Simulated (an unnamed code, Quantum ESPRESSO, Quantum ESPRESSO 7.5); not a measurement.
**2H-HfCl2, 1 layer: biaxial strain by an ASE script**

Aim: band edges, gap and stiffness of 2H-HfCl2, 1 layer under biaxial strain.

Method: plane-wave DFT, PBE, GBRV ultrasoft pseudopotentials (geometry by the unnamed code with PAW datasets; geometry under PBE), in Quantum ESPRESSO 7.5.

## 1. Set-up

The cell holds 3 atoms: 2 Cl and 1 Hf. Cell: a = 3.561 Å, b = 3.561 Å, c = 18.508 Å, α = 90.0°, β = 90.0°, γ = 120.0°. It derives from HfCl2. Vacuum lies along c.

This sheet is a model structure: its symmetry is held, and its stability is not tested here.

## 2. Geometry from the unnamed code

A relaxation in the unnamed code fixes the structure of this slab for the runs on it.

input.yaml reads:

```yaml
crystal:
  lattice:
    - [3.5607, 0.0, 0.0]
    - [-1.78035, 3.0836566553, 0.0]
    - [0.0, 0.0, 18.5084534599]
  atoms:
    - { symbol: Cl, position: [0.3333333333, 0.6666666667, 0.4052202425] }
    - { symbol: Hf, position: [0.0, 0.0, 0.5] }
    - { symbol: Cl, position: [0.3333333333, 0.6666666667, 0.5947797575] }
kpoints:
  mp_grid: { grid: [12, 12, 1] }
hamiltonian:
  xc: pbe
scf:
  occupations: { method: fermi_dirac, width: 0.05 }
  convergence: { dr2_threshold: 1.0e-08 }
efield:
  axis: 3
  dipole_correction: true
  ramp_position: 0.97
  ramp_width: 0.04
relax:
  f_tol: 0.01
  cell: { fix: [c, alpha, beta] }
output:
  write_potential: true
  write_density: true
  volumetric_format: npy
```

The run is started by

```sh
> dft run input.yaml --threads 2 --pin off --max-ram 4096MiB --backend cpu --events-out ev --progress --plain --runs-dir out
```

The runs that follow: the script; the script: RPBE, GBRV ultrasoft; the script, with ecutrho = 20; the arithmetic. Settings of the main run: cutoff 40 Ry, smearing, fd smearing, smearing width 0.002 Ry, SCF threshold 1.00e-9, maxstep 100, strains (-0.03, -0.015, 0, 0.015, 0.03), filled 13, k 12, k2 12, gbrv-pbe-1.5 potentials, 12×12×1 k-mesh, assume isolated esm, esm bc bc1.

What does the calculation give for the C11 + C12, heights clamped, PBE, GBRV ultrasoft; and gap on the mesh at zero strain, PBE, GBRV ultrasoft?

The sheet's biaxial stiffness comes to 139 N/m and its gap at zero strain to 1.05 eV (PBE, GBRV ultrasoft). From −3 % to +3 % the gap on the mesh goes from 0.94 to 1.10 eV; it is indirect at every strain. Heights are clamped under strain, which makes a sheet with several atomic planes too stiff.

```
C11 + C12, heights clamped, PBE, GBRV ultrasoft                                               : 139 N/m
gap on the mesh at zero strain, PBE, GBRV ultrasoft                                           : 1.05 eV
valence top below the vacuum at zero strain, PBE, GBRV ultrasoft                              : 3.73 eV
shift of the valence top per unit biaxial strain, PBE, GBRV ultrasoft                         : -3.5 eV
shift of the conduction bottom per unit biaxial strain, PBE, GBRV ultrasoft                   : -1.0 eV
C11 + C12, heights clamped, RPBE, GBRV ultrasoft (made under PBE)                             : 142 N/m
gap on the mesh at zero strain, RPBE, GBRV ultrasoft (made under PBE)                         : 1.07 eV
valence top below the vacuum at zero strain, RPBE, GBRV ultrasoft (made under PBE)            : 3.64 eV
shift of the valence top per unit biaxial strain, RPBE, GBRV ultrasoft (made under PBE)       : -3.6 eV
shift of the conduction bottom per unit biaxial strain, RPBE, GBRV ultrasoft (made under PBE) : -1.1 eV
```

Zero strain is the PBE cell; under RPBE the energy is lowest near +1.2 %, so its stiffness is taken away from its own minimum. Semilocal gaps are too small. Spin-orbit coupling is left out; depending on the atoms that carry the levels of interest, it can split and shift them by tenths of an eV to an eV or more.

Wall times in the study that this comes from, which may hold more runs than are used here (HfCl2, k-mesh 12×12×1), on shared hosts:

| program | run | level | atoms | cutoff | hardware | wall time |
| --- | --- | --- | --- | --- | --- | --- |
| unnamed code | cell relaxation | PBE | 3 | 420 eV | 2 threads of Intel Xeon Platinum 8488C (Sapphire Rapids) | 17 s |

[Logs are printed without paths, hosts, clocks, repeated set-up lines and the standing remarks that a program may print on its own settings, such as how far it seeks lower states.]

[Hosts, paths, dates, database ids (printed as entryN), source tags and the programs' standing remarks are cut or masked in the printed files.]

[Maps of the electrostatic potential energy from the unnamed code leave out the sawtooth potential of an applied field or a dipole correction, so their vacuum need not be flat; planar profiles and work functions include it.]
